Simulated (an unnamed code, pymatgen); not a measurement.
# Powder pattern of Mg2MnCu4Sn

```
sample
1.0
    4.4513154100     0.0000000000     0.0000000000
    0.0000000000     5.7081109500     0.0000000000
    0.0000000000     0.0000000000     9.8150659200
Sn Cu Mn Mg
2 8 2 4
Direct
0.50000000 0.50000000 0.17767000
0.50000000 0.00000000 0.67767000
0.50000000 0.50000000 0.68276000
0.50000000 0.73898000 0.91191000
0.50000000 0.26102000 0.91191000
0.00000000 0.50000000 0.83284000
0.50000000 0.00000000 0.18276000
0.50000000 0.23898000 0.41191000
0.50000000 0.76102000 0.41191000
0.00000000 0.00000000 0.33284000
0.00000000 0.50000000 0.33296000
0.00000000 0.00000000 0.83296000
0.00000000 0.75985000 0.07488000
0.00000000 0.24015000 0.07488000
0.00000000 0.25985000 0.57488000
0.00000000 0.74015000 0.57488000
```

A made-up structure: cell and coordinates come from a PBE relaxation of a made-up starting structure.

Give the powder pattern for Mo Kα (mean) X-rays, λ = 0.71073 Å, 2θ from 0° to 20° (lines of intensity 1 or more; isotropic B of 0.71 Å² (Sn), 0.71 Å² (Cu), 0.75 Å² (Mn) and 0.95 Å² (Mg)).

| 2θ (°) | d (Å) | I | hkl |
| --- | --- | --- | --- |
| 8.260 | 4.9343 | 4.4 | 011 |
| 8.305 | 4.9075 | 11.5 | 002 |
| 9.158 | 4.4513 | 19.6 | 100 |
| 12.345 | 3.3052 | 5.9 | 111 |
| 12.375 | 3.2971 | 7.3 | 102 |
| 14.305 | 2.8541 | 4.7 | 020 |
| 14.384 | 2.8385 | 2.6 | 013 |
| 16.563 | 2.4672 | 36.2 | 022 |
| 16.654 | 2.4538 | 11.6 | 004 |
| 17.078 | 2.3933 | 1.1 | 113 |
| 18.375 | 2.2257 | 38.1 | 200 |
| 18.958 | 2.1579 | 100.0 | 122 |
| 19.038 | 2.1489 | 56.1 | 104 |

The strongest lines are 122 at 18.96°, 104 at 19.04° and 200 at 18.38°. Calculated with pymatgen: kinematic powder X-ray diffraction, neutral independent atoms without anomalous dispersion, Lorentz-polarisation factor of an unpolarised beam without monochromator. The library's third form-factor coefficient of Sn was corrected from 2.118 to 2.78.

Intensity goes as |F|² × multiplicity × Lorentz-polarisation factor, with F = Σ f exp(−B s²) × Σ exp 2πi(hx + ky + lz) over the elements, s = sin θ/λ (f in electrons):

| hkl | s (Å⁻¹) | Sn: f·T × phase sum | Cu: f·T × phase sum | Mn: f·T × phase sum | Mg: f·T × phase sum | abs F | m | LP | I |
| --- | --- | --- | --- | --- | --- | --- | --- | --- | --- |
| 122 | 0.232 | 37.04 × (1.23-1.58i) | 21.53 × (2.09-6.77i) | 17.24 × (-1.01-1.73i) | 7.89 × (-2.34-3.21i) | 264.8 | 8 | 70.8 | 100.0 |
| 022 | 0.203 | 39.02 × (-1.23+1.58i) | 22.78 × (-4.11+3.31i) | 18.36 × (-1.01-1.73i) | 8.37 × (-2.34-3.21i) | 196.1 | 4 | 93.5 | 36.2 |
| 113 | 0.209 | 38.59 × (-1.96-0.41i) | 22.51 × (3.88+0.30i) | 18.12 × (-2.00+0.01i) | 8.26 × (0.04+0.24i) | 24.9 | 8 | 87.8 | 1.1 |

For 122, |F| is 85 % of what all atoms in phase would give; for 113 it is 8 %.

What the underlying runs cost (Mg2MnCu4Sn), all on 4 threads of Arm Neoverse V1, shared host:

| program | run | level | atoms | k-mesh | cutoff | wall time |
| --- | --- | --- | --- | --- | --- | --- |
| pymatgen | X-ray powder pattern | – | – | – | – | 1.8 s |
| unnamed code | cell relaxation | PBE, spin-polarised | 8 | 6×6×6 | 420 eV | 5.8 min |

[Logs are printed without paths, hosts, clocks, repeated set-up lines and the standing remarks that a program may print on its own settings, such as how far it seeks lower states.]

[A formula made up here can match a known compound.]
